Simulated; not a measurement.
```
Simulated STM of Cr monolayer on V(100), started antiferromagnetic
1.0
     4.27092    0.00000    0.00000
     0.00000    4.27092    0.00000
     0.00000    0.00000   24.46710
V Cr
10 2
Direct
  0.00000 0.50000 0.34741
  0.50000 0.00000 0.34741
  0.00000 0.00000 0.40912
  0.50000 0.50000 0.40912
  0.00000 0.50000 0.46747
  0.50000 0.00000 0.46747
  0.00000 0.00000 0.52951
  0.50000 0.50000 0.52951
  0.00000 0.50000 0.59148
  0.50000 0.00000 0.59148
  0.00000 0.00000 0.64195
  0.50000 0.50000 0.64195
# method: plane-wave DFT, PBE, built-in PAW; Tersoff-Hamann images (and 1 further level or step)
# program: unnamed code
# settings of one run: cutoff 420 eV, 14×14×1 k-mesh, Fermi-Dirac occupations, smearing width 0.05 eV, collinear spin, surface Cr monolayer on V(100), started antiferromagnetic, biases (-0.1, -0.5, -1, 0.1, 0.5, 1) V, heights (3, 5) Å, PAW set soft 2, starting moments 0 0 0 0 0 0 0 0 0 0 3 -3 μB
# cost: 4 runs, 19 min in all on 4 threads of Intel Xeon Platinum 8488C (Sapphire Rapids), shared host (the runs of this entry)
# notes: In doubt: warnings of the run leave room for a lower electronic state, so energies may not be the lowest and differences between runs may mislead. The run is spin-polarised, with a total moment of 0.00 μB a cell (absolute 5.18). The program’s warnings: look outside group, minimisation memory short and other magnetic order. Windows of 0.1 eV or less hold few states of the mesh, so their images are sensitive to sampling. The in-plane cell was held at the value typed in, not relaxed. The program flags that a lower electronic or magnetic state may exist in some of these runs, so differences between them are in doubt.
# work function: 3.95 eV
# filled states, sample bias -0.1 V, setpoint the mean density at 3 Å: corrugation 0.042 Å, highest over V
# filled states, sample bias -0.1 V, setpoint the mean density at 5 Å: corrugation 0.015 Å, highest over V
# filled states, sample bias -0.5 V, setpoint the mean density at 3 Å: corrugation 0.019 Å, highest over Cr
# filled states, sample bias -0.5 V, setpoint the mean density at 5 Å: corrugation 0.0061 Å, too flat to name a site
# filled states, sample bias -1 V, setpoint the mean density at 3 Å: corrugation 0.0031 Å, too flat to name a site
# filled states, sample bias -1 V, setpoint the mean density at 5 Å: corrugation 0.0094 Å, too flat to name a site
# empty states, sample bias +0.1 V, setpoint the mean density at 3 Å: corrugation 0.0027 Å, too flat to name a site
# empty states, sample bias +0.1 V, setpoint the mean density at 5 Å: corrugation 0.013 Å, highest over V
# empty states, sample bias +0.5 V, setpoint the mean density at 3 Å: corrugation 0.057 Å, highest over Cr
# empty states, sample bias +0.5 V, setpoint the mean density at 5 Å: corrugation 0.0018 Å, too flat to name a site
# empty states, sample bias +1 V, setpoint the mean density at 3 Å: corrugation 0.17 Å, highest over Cr
# empty states, sample bias +1 V, setpoint the mean density at 5 Å: corrugation 0.023 Å, highest over Cr
```

[Logs are printed without paths, hosts, clocks, repeated set-up lines and the standing remarks that a program may print on its own settings, such as how far it seeks lower states.]

[Hosts, paths, dates, database ids (printed as entryN), source tags and the programs' standing remarks are cut or masked in the printed files.]
